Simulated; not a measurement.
# Nb2NF2 MXene monolayer in a perpendicular field, part 2 of 3

What dipole does a perpendicular field induce in the Nb2NF2 MXene monolayer? A positive field points along +c.

Plane-wave DFT, PBE-D3(BJ), built-in PAW.

So far. Step 2 (Relaxation): The lattice constant a goes from 3.079 to 3.252 Å.

**3. Atoms held, field 0**

A sawtooth potential applies the field, turning back in the middle of the vacuum. With the dipole correction the typed value is the field outside the slab. The induced dipole is small, so the SCF threshold is tight.

The cell differs from the one that the last finished run ended in (c 39.956 → 22.680 Å).

The input, input.yaml:

```yaml
crystal:
  lattice:
    - [3.2518036395, 0.0, 0.0]
    - [-1.6259018198, 2.8161445599, 0.0]
    - [0.0, 0.0, 22.6799314963]
  atoms:
    - { symbol: F, position: [0.3333333333, 0.6666666667, 0.3968265954] }
    - { symbol: Nb, position: [0.6666666667, 0.3333333333, 0.4551335137] }
    - { symbol: "N", position: [0.0, 0.0, 0.5] }
    - { symbol: Nb, position: [0.3333333333, 0.6666666667, 0.5448664863] }
    - { symbol: F, position: [0.6666666667, 0.3333333333, 0.6031734046] }
kpoints:
  mp_grid: { grid: [18, 18, 1] }
  band_path:
    path: [[0, 0, 0], [0.5, 0, 0], [0.33333333, 0.33333333, 0], [0, 0, 0]]
    npoints: 16
hamiltonian:
  xc: pbe
  dispersion: d3bj
scf:
  occupations: { method: fermi_dirac, width: 0.05 }
  convergence: { dr2_threshold: 1.0e-10 }
efield:
  axis: 3
  dipole_correction: true
  ramp_position: 0.97
  ramp_width: 0.06
  amplitude: 0
output:
  dos: { projected: true, e_range: [-6, 5] }
  bader: true
  write_potential: true
  write_density: true
  volumetric_format: npy
  elf: true
```

Started as:

```sh
$ dft run input.yaml --threads 4 --pin off --max-ram 6144MiB --backend cpu --events-out ev --progress --plain --runs-dir out
```

Numbers of over 12 decimals in the logs are rounded to 6 here.

Log:

```text
[...]
Crystal: 5 atoms, lattice volume = 207.693 Å³
Basis set: ecut = 420 eV, 4155 PW (Γ)
Bands: 28, of which v1, the nominal top of the filled ones, is band 23 counted from 1 (22 counted from 0)
Symmetry: 6 space group operations
k-points: 37 of 324 (time reversal used)
[...]
SCF iter   1: F=—  HF=-11109.687814 eV  |F-HF|=—  |Δ(HF+E_count)|=         —  Δρ=5.82e-3  dr2=4.42e-2  ethr=1.77e-3  p=0.000 e·Å  D=7.18e-14 V/Å  ΔV_dip=-0.00 eV  dr2_dipole=1.98e-7  V_vac-E_F(+/−)=4.18/4.18 eV  ⟨swp⟩=9.1  Hψ=5905  notcnv=0
efield: sawtooth ramp at fractional position 0.9700 (set: `efield.ramp_position`, or a place that a band, a saddle search or an elastic batch's reference lends), width 0.0600; the density the first Hamiltonian is built on has a dipole p = 0.000 e·Å; the dipole correction subtracts the counter field D = 7.18e-14 V/Å, which shifts the + side's vacuum level by -0.00 eV against the − side's; the planar-averaged density in the ramp window peaks in size at 1.1e-5 e/Å³
[...]
SCF iter   2: F=—  HF=-11109.684328 eV  |F-HF|=—  |Δ(HF+E_count)|=   3.49e-3  Δρ=2.54e-3  dr2=8.77e-3  ethr=9.83e-5  p=0.000 e·Å  D=1.10e-4 V/Å  ΔV_dip=-0.00 eV  dr2_dipole=1.10e-6  V_vac-E_F(+/−)=3.91/3.91 eV  ⟨swp⟩=2.5  Hψ=2371  notcnv=0  defer=9
[...]
SCF iter   9: F=-11109.681560 eV  HF=-11109.681560 eV  |F-HF|=1.06e-10  |Δ(HF+E_count)|=   1.82e-9  Δρ=1.12e-7  dr2=1.57e-11  ethr=1.00e-12  p=0.000 e·Å  D=6.37e-8 V/Å  ΔV_dip=-0.00 eV  dr2_dipole=7.88e-13  V_vac-E_F(+/−)=3.92/3.92 eV  ⟨swp⟩=5.7  Hψ=3160  notcnv=0
SCF 1 converged in 9 iterations: F = -11109.681560 eV  dr2 = 1.57e-11
[...]
NSCF: frozen V_eff on 49 k-points
efield: sawtooth ramp at fractional position 0.9700 (kept from the solve that this one continues, or follows in the run), width 0.0600; the density the first Hamiltonian is built on has a dipole p = 0.000 e·Å; the dipole correction subtracts the counter field D = 6.37e-8 V/Å, which shifts the + side's vacuum level by -0.00 eV against the − side's; the planar-averaged density in the ramp window peaks in size at 9.3e-7 e/Å³
[...]
SCF converged after 9 iterations
Free energy (F): -11109.681560 eV
[...]
Internal energy: -11109.668162 eV  (E = F + TS)
E sigma→0 (E₀):  -11109.674861 eV
Entropy (-TS):   -0.013398 eV (-2.680 meV/atom)
Fermi energy:    1.568962 eV
Dipole field:    D = -0.000001 V/Å  (p = -0.000001 e·Å, saw-weighted, corrected)
Work function:   Φ+ = 3.9185 eV   Φ− = 3.9184 eV
Levels:          The Fermi level and band energies are counted from a zero that moves with the ramp; work functions are not
[...]
--- Band table (eV; the first three rows and the last of 37) ---
  k-point 0: bands = [... 19 lower, -4.4301, -0.7005, -0.7005, 1.4078, 1.8752, 2.7658, 2.7658, 3.1778, ... 1 higher]
  k-point 1: bands = [... 19 lower, -4.4142, -0.7651, -0.6411, 1.3877, 1.9701, 2.6856, 2.7599, 3.0030, ... 1 higher]
  k-point 2: bands = [... 19 lower, -4.3857, -0.9277, -0.4690, 1.3068, 2.0976, 2.7059, 2.7653, 2.9103, ... 1 higher]
  k-point 36: bands = [... 19 lower, -4.5430, 0.0830, 0.0830, 0.1251, 3.2454, 3.2454, 3.5257, 4.6500, ... 1 higher]
--- Bader charges: 5 sites ---
  site symbol  charge [e]  shift [e]
     0      F     -0.7686     0.0004
     1     Nb      1.6077     0.0006
     2      N     -1.6781     0.0003
     3     Nb      1.6076     0.0006
     4      F     -0.7686     0.0004
  estimated error of the sums over rays = 5.8e-4 e
```

It took 16 s on 4 threads of Intel Xeon Platinum 8375C at 2.90GHz (Ice Lake), shared host; peak memory 0.66 GiB; 63 s of CPU time.

Reading the cycles: dr2 is the Hartree energy of the density residual (eV), the measure of convergence; HF is the Harris–Foulkes estimate of the energy, which meets the free energy F at convergence.

Numbers from this step:

| Item | Value |
| --- | --- |
| energy at zero smearing | -11109.6749 eV |
| work function, upper face | 3.918 eV |
| dipole along the normal | -1.27e-6 e·Å |

Running mean over a fixed 2.7 Å (it still follows the layers) of the planar mean; the ramp of the sawtooth is left out. Table of electron's electrostatic potential energy less the Fermi level by z:

z (Å), electron's electrostatic potential energy less the Fermi level (eV) and a bar from the least value:
```
      3.0        3.9 ##############################
      3.5        3.9 ##############################
      4.0        3.9 ##############################
      4.5        3.9 ##############################
      5.0        3.9 ##############################
      5.5        3.9 ##############################
      6.0        3.9 ##############################
      6.5        3.9 ##############################
      7.0        3.8 ##############################
      7.5        2.8 ############################
      8.0        0.9 ##########################
      8.5       -1.6 ######################
      9.0       -5.6 ################
      9.5       -9.6 ##########
     10.0      -12.4 ######
     10.5      -14.0 ####
     11.0      -15.9 #
     11.5      -16.5 
     12.0      -14.6 ###
     12.5      -13.0 #####
     13.0      -10.8 ########
     13.5       -7.2 ##############
     14.0       -2.9 ####################
     14.5        0.1 ########################
     15.0        2.2 ###########################
     15.5        3.6 #############################
     16.0        3.9 ##############################
     16.5        3.9 ##############################
     17.0        3.9 ##############################
     17.5        3.9 ##############################
     18.0        3.9 ##############################
     18.5        3.9 ##############################
     19.0        3.9 ##############################
     19.5        3.9 ##############################
```

The density of states has structure finer than the step of the table below, so its rows give means over 0.2 eV, whole bins alone (the curve runs from -6 to 1.33 eV). Peaks (eV: height): -5.97: 10.7, -2.75: 4.36, -0.29: 3.58, 0.26: 4.29, 0.53: 7.99, 1.11: 3.80, 1.25: 8.98.

Density of states against energy, zero at the Fermi level; means over each step:

| energy (eV) | density of states (states/eV a cell) |
| --- | --- |
| -5.8 | 0.00148 |
| -5.6 | 0 |
| -5.4 | 0 |
| -5.2 | 0 |
| -5.0 | 0 |
| -4.8 | 0 |
| -4.6 | 0 |
| -4.4 | 0 |
| -4.2 | 0 |
| -4.0 | 0 |
| -3.8 | 0 |
| -3.6 | 0.839 |
| -3.4 | 1.19 |
| -3.2 | 1.30 |
| -3.0 | 1.54 |
| -2.8 | 2.36 |
| -2.6 | 1.41 |
| -2.4 | 0.840 |
| -2.2 | 0.632 |
| -2.0 | 0.738 |
| -1.8 | 2.08 |
| -1.6 | 1.38 |
| -1.4 | 1.33 |
| -1.2 | 1.01 |
| -1.0 | 0.900 |
| -0.8 | 0.972 |
| -0.6 | 0.841 |
| -0.4 | 2.31 |
| -0.2 | 2.61 |
| 0.0 | 1.81 |
| 0.2 | 2.58 |
| 0.4 | 1.76 |
| 0.6 | 2.25 |
| 0.8 | 0.968 |
| 1.0 | 1.02 |
| 1.2 | 4.81 |

Projected DOS per atom over height of the atomic layer and energy from the Fermi level. Layers: F Nb N Nb F from below.

Ten even steps from '_' (0.00 states/eV) to '@' (2.13 states/eV), each cell a mean:
```
__@@__@@__
__..__..__
__--__--__
__==..==__
__==__==__
__--__--__
__..__..__
__::__::__
__::__::__
__--__--__
__..__..__
__::__::__
__--__--__
__::__::__
__::__::__
__________
__________
__________
__________
__________
__________
::__++__::
```
Columns: height of the atomic layer (Å) from 9 to 13.7 (not evenly spaced); rows upwards: energy from the Fermi level (eV) from -5.96 to 1.33.

The electronic bands at the labelled points (eV, zero at the Fermi level):

| point | band 20 | band 21 | band 22 | band 23 | band 24 | band 25 | band 26 | band 27 |
| --- | --- | --- | --- | --- | --- | --- | --- | --- |
| Γ | -6.00 | -2.27 | -2.27 | -0.16 | 0.31 | 1.20 | 1.20 | 1.61 |
| halfway | -6.00 | -3.06 | -1.23 | -0.52 | 0.65 | 1.40 | 1.43 | 2.13 |
| M | -5.92 | -3.67 | 0.22 | 0.33 | 1.15 | 1.58 | 1.82 | 2.57 |
| halfway | -6.02 | -3.00 | -0.61 | -0.33 | 1.57 | 1.78 | 1.83 | 2.74 |
| K | -6.11 | -1.49 | -1.49 | -1.44 | 1.68 | 1.68 | 1.96 | 3.08 |
| halfway | -6.02 | -2.73 | -1.88 | 0.15 | 0.80 | 1.25 | 1.56 | 2.12 |
| Γ | -6.00 | -2.27 | -2.27 | -0.16 | 0.31 | 1.20 | 1.20 | 1.61 |

Electrostatic potential energy in the ca plane at fractional y = 0.333, with atoms of Nb and F within 0.2 Å of it. With pseudopotentials it is smooth inside the atoms' cores, unlike the true potential.

Values in eV, 5 rows by 16 columns, each cell a mean:
```
  5   5   5   5   5   4  -4 -35 -15  -2  -7  -5   5   6   5   5
  5   5   5   5   5   4 -11 -47 -27   1 -23 -25   5   5   5   5
  5   5   5   5   5   4  -5 -36 -16  -2  -8  -6   5   6   5   5
  5   5   5   5   5   5   1  -4  -3 -12  -5   4   5   5   5   5
  5   5   5   5   5   5   1  -3  -3 -12  -5   4   5   5   5   5
```
Columns run along c (16.0 Å, from fractional 0.12 to 0.83 of the cell; values clipped at the 3rd and 97th percentile), rows up along a (3.3 Å). Atoms in or near the plane, at fractional coordinates: Nb at (0.46, 0.67), F at (0.60, 0.67).

Valence density in the ca plane at fractional y = 0.333, with atoms of Nb and F within 0.2 Å of it. It is the smooth field of the valence electrons, not physical close to the nuclei.

Ten steps, logarithmic in the rise over the least value, from '0' (0 e/Å³) to '9' (11 e/Å³), each cell a mean:
```
00000000000000001124564332222443100000000000
00000000000000000146787432224787310000000000
00000000000000000147887532125998410000000000
00000000000000000136776432224786310000000000
00000000000000001124554332222343100000000000
00000000000000011222223333432111000000000000
00000000000000012222223344442100000000000000
00000000000000001222233333332111000000000000
```
Columns run along c (16.0 Å, from fractional 0.12 to 0.83 of the cell), rows up along a (3.3 Å). Atoms in or near the plane, at fractional coordinates: Nb at (0.46, 0.67), F at (0.60, 0.67).

ELF in the ca plane at fractional y = 0.333, with atoms of Nb and F within 0.2 Å of it. It is the smooth field of the valence electrons, not physical close to the nuclei.

Ten even steps from '0' (0.00) to '9' (0.80), each cell a mean:
```
00000000000000000001113675333211588631000000
00000000000000000000038878633215999962000000
00000000000000000000149638733227969973000000
00000000000000000000027888533215999952000000
00000000000000000001112564233211477531000000
00000000000000000124531123442232111100000000
00000000000000000135652124652353100000000000
00000000000000000024431122442231112100000000
```
Columns run along c (16.0 Å, from fractional 0.07 to 0.78 of the cell), rows up along a (3.3 Å). Atoms in or near the plane, at fractional coordinates: Nb at (0.46, 0.67), F at (0.60, 0.67).

The work function of the upper face is 3.92 eV.

**4. Atoms held, field 0.05 V/Å**

Changes to input.yaml since step 3:

```diff
@@ -27,6 +27,4 @@
   ramp_width: 0.06
-  amplitude: 0
+  amplitude: 0.05
 output:
-  dos: { projected: true, e_range: [-6, 5] }
-  bader: true
   write_potential: true
@@ -34,2 +32 @@
   volumetric_format: npy
-  elf: true
```

Log:

```text
[...]
Crystal: 5 atoms, lattice volume = 207.693 Å³
Basis set: ecut = 420 eV, 4155 PW (Γ)
Bands: 28, of which v1, the nominal top of the filled ones, is band 23 counted from 1 (22 counted from 0)
Symmetry: 6 space group operations
k-points: 37 of 324 (time reversal used)
[...]
k-point 0: bands = [... 19 lower, -4.4301, -0.7006, -0.7006, 1.4076, 1.8751, 2.7658, 2.7658, 3.1768, ... 1 higher]
  k-point 1: bands = [... 19 lower, -4.4141, -0.7652, -0.6412, 1.3876, 1.9700, 2.6853, 2.7599, 3.0026, ... 1 higher]
  k-point 2: bands = [... 19 lower, -4.3857, -0.9277, -0.4691, 1.3067, 2.0975, 2.7052, 2.7653, 2.9104, ... 1 higher]
  k-point 36: bands = [... 19 lower, -4.5430, 0.0820, 0.0838, 0.1250, 3.2446, 3.2461, 3.5256, 4.6480, ... 1 higher]
[key lines of the parts left out:]
SCF converged after 12 iterations
Free energy (F): -11109.681879 eV
Fermi energy:    1.568881 eV
Dipole field:    D = 0.011128 V/Å  (p = 0.012772 e·Å, saw-weighted, corrected)
```

Run time: 7.9 s. Hardware: 4 threads; peak memory 0.63 GiB.

The dipole is 0.0128 e·Å.

**5. Single point, field -0.05 V/Å**

Changes to input.yaml since step 4:

```diff
@@ -27,3 +27,3 @@
   ramp_width: 0.06
-  amplitude: 0.05
+  amplitude: -0.05
 output:
```

Log:

```text
[...]
Crystal: 5 atoms, lattice volume = 207.693 Å³
Basis set: ecut = 420 eV, 4155 PW (Γ)
Bands: 28, of which v1, the nominal top of the filled ones, is band 23 counted from 1 (22 counted from 0)
Symmetry: 6 space group operations
k-points: 37 of 324 (time reversal used)
[...]
k-point 0: bands = [... 19 lower, -4.4301, -0.7006, -0.7006, 1.4076, 1.8751, 2.7658, 2.7658, 3.1768, ... 1 higher]
  k-point 1: bands = [... 19 lower, -4.4141, -0.7652, -0.6412, 1.3876, 1.9700, 2.6853, 2.7599, 3.0026, ... 1 higher]
  k-point 2: bands = [... 19 lower, -4.3857, -0.9277, -0.4691, 1.3067, 2.0975, 2.7052, 2.7653, 2.9104, ... 1 higher]
  k-point 36: bands = [... 19 lower, -4.5430, 0.0820, 0.0838, 0.1250, 3.2446, 3.2461, 3.5256, 4.6480, ... 1 higher]
[key lines of the parts left out:]
SCF converged after 12 iterations
Free energy (F): -11109.681879 eV
Fermi energy:    1.568881 eV
Dipole field:    D = -0.011129 V/Å  (p = -0.012774 e·Å, saw-weighted, corrected)
```

Wall time 7.8 s (4 threads); peak memory 0.63 GiB; 30 s of CPU time.

The dipole is -0.0128 e·Å.

**6. Atoms held, field 0.1 V/Å**

Changes to input.yaml since step 5:

```diff
@@ -27,3 +27,3 @@
   ramp_width: 0.06
-  amplitude: -0.05
+  amplitude: 0.1
 output:
```

Log:

```text
[...]
Crystal: 5 atoms, lattice volume = 207.693 Å³
Basis set: ecut = 420 eV, 4155 PW (Γ)
Bands: 28, of which v1, the nominal top of the filled ones, is band 23 counted from 1 (22 counted from 0)
Symmetry: 6 space group operations
k-points: 37 of 324 (time reversal used)
[...]
k-point 0: bands = [... 19 lower, -4.4299, -0.7008, -0.7008, 1.4072, 1.8748, 2.7655, 2.7655, 3.1736, ... 1 higher]
  k-point 1: bands = [... 19 lower, -4.4139, -0.7654, -0.6414, 1.3872, 1.9696, 2.6845, 2.7596, 3.0017, ... 1 higher]
  k-point 2: bands = [... 19 lower, -4.3855, -0.9280, -0.4693, 1.3064, 2.0973, 2.7032, 2.7650, 2.9107, ... 1 higher]
  k-point 36: bands = [... 19 lower, -4.5433, 0.0809, 0.0844, 0.1248, 3.2436, 3.2466, 3.5254, 4.6460, ... 1 higher]
[key lines of the parts left out:]
SCF converged after 12 iterations
Free energy (F): -11109.682837 eV
Fermi energy:    1.568645 eV
Dipole field:    D = 0.022256 V/Å  (p = 0.025545 e·Å, saw-weighted, corrected)
```

It took 9.1 s on 4 threads; peak memory 0.63 GiB; 35 s of CPU time.

The dipole is 0.0255 e·Å.

**7. Single point, field 0.2 V/Å**

Changes to input.yaml since step 6:

```diff
@@ -27,3 +27,3 @@
   ramp_width: 0.06
-  amplitude: 0.1
+  amplitude: 0.2
 output:
```

Log:

```text
[...]
Crystal: 5 atoms, lattice volume = 207.693 Å³
Basis set: ecut = 420 eV, 4155 PW (Γ)
Bands: 28, of which v1, the nominal top of the filled ones, is band 23 counted from 1 (22 counted from 0)
Symmetry: 6 space group operations
k-points: 37 of 324 (time reversal used)
[...]
k-point 0: bands = [... 19 lower, -4.4293, -0.7017, -0.7017, 1.4055, 1.8734, 2.7647, 2.7647, 3.1604, ... 1 higher]
  k-point 1: bands = [... 19 lower, -4.4133, -0.7663, -0.6423, 1.3858, 1.9682, 2.6813, 2.7588, 2.9978, ... 1 higher]
  k-point 2: bands = [... 19 lower, -4.3848, -0.9289, -0.4702, 1.3053, 2.0964, 2.6952, 2.7642, 2.9118, ... 1 higher]
  k-point 36: bands = [... 19 lower, -4.5441, 0.0783, 0.0852, 0.1239, 3.2411, 3.2471, 3.5245, 4.6414, ... 1 higher]
[key lines of the parts left out:]
SCF converged after 12 iterations
Free energy (F): -11109.686670 eV
Fermi energy:    1.567702 eV
Dipole field:    D = 0.044522 V/Å  (p = 0.051102 e·Å, saw-weighted, corrected)
```

It took 8.2 s on 4 threads; peak memory 0.63 GiB.

The dipole is 0.0511 e·Å.

**8. Single point, field 0.3 V/Å**

Changes to input.yaml since step 7:

```diff
@@ -27,4 +27,6 @@
   ramp_width: 0.06
-  amplitude: 0.2
+  amplitude: 0.3
 output:
+  dos: { projected: true, e_range: [-6, 5] }
+  bader: true
   write_potential: true
@@ -32 +34,2 @@
   volumetric_format: npy
+  elf: true
```

Log:

```text
[...]
Crystal: 5 atoms, lattice volume = 207.693 Å³
Basis set: ecut = 420 eV, 4155 PW (Γ)
Bands: 28, of which v1, the nominal top of the filled ones, is band 23 counted from 1 (22 counted from 0)
Symmetry: 6 space group operations
k-points: 37 of 324 (time reversal used)
[...]
k-point 36: bands = [... 19 lower, -4.5456, 0.0750, 0.0854, 0.1223, 3.2380, 3.2470, 3.5230, 4.6361, ... 1 higher]
--- Bader charges: 5 sites ---
  site symbol  charge [e]  shift [e]
     0      F     -0.7750     0.0004
     1     Nb      1.5969     0.0006
     2      N     -1.6781     0.0003
     3     Nb      1.6184     0.0006
     4      F     -0.7622     0.0004
  estimated error of the sums over rays = 5.8e-4 e
[key lines of the parts left out:]
SCF converged after 12 iterations
Free energy (F): -11109.693058 eV
Fermi energy:    1.566101 eV
Dipole field:    D = 0.066806 V/Å  (p = 0.076679 e·Å, saw-weighted, corrected)
```

Elapsed: 17 s, on 4 threads; peak memory 0.64 GiB.

The dipole is 0.0767 e·Å.

[end of part 2 of 3]

[Logs are printed without paths, hosts, clocks, repeated set-up lines and the standing remarks that a program may print on its own settings, such as how far it seeks lower states.]

[Hosts, paths, dates, database ids (printed as entryN), source tags and the programs' standing remarks are cut or masked in the printed files.]

[Maps of the electrostatic potential energy from the program leave out the sawtooth potential of an applied field or a dipole correction, so their vacuum need not be flat; planar profiles and work functions include it.]
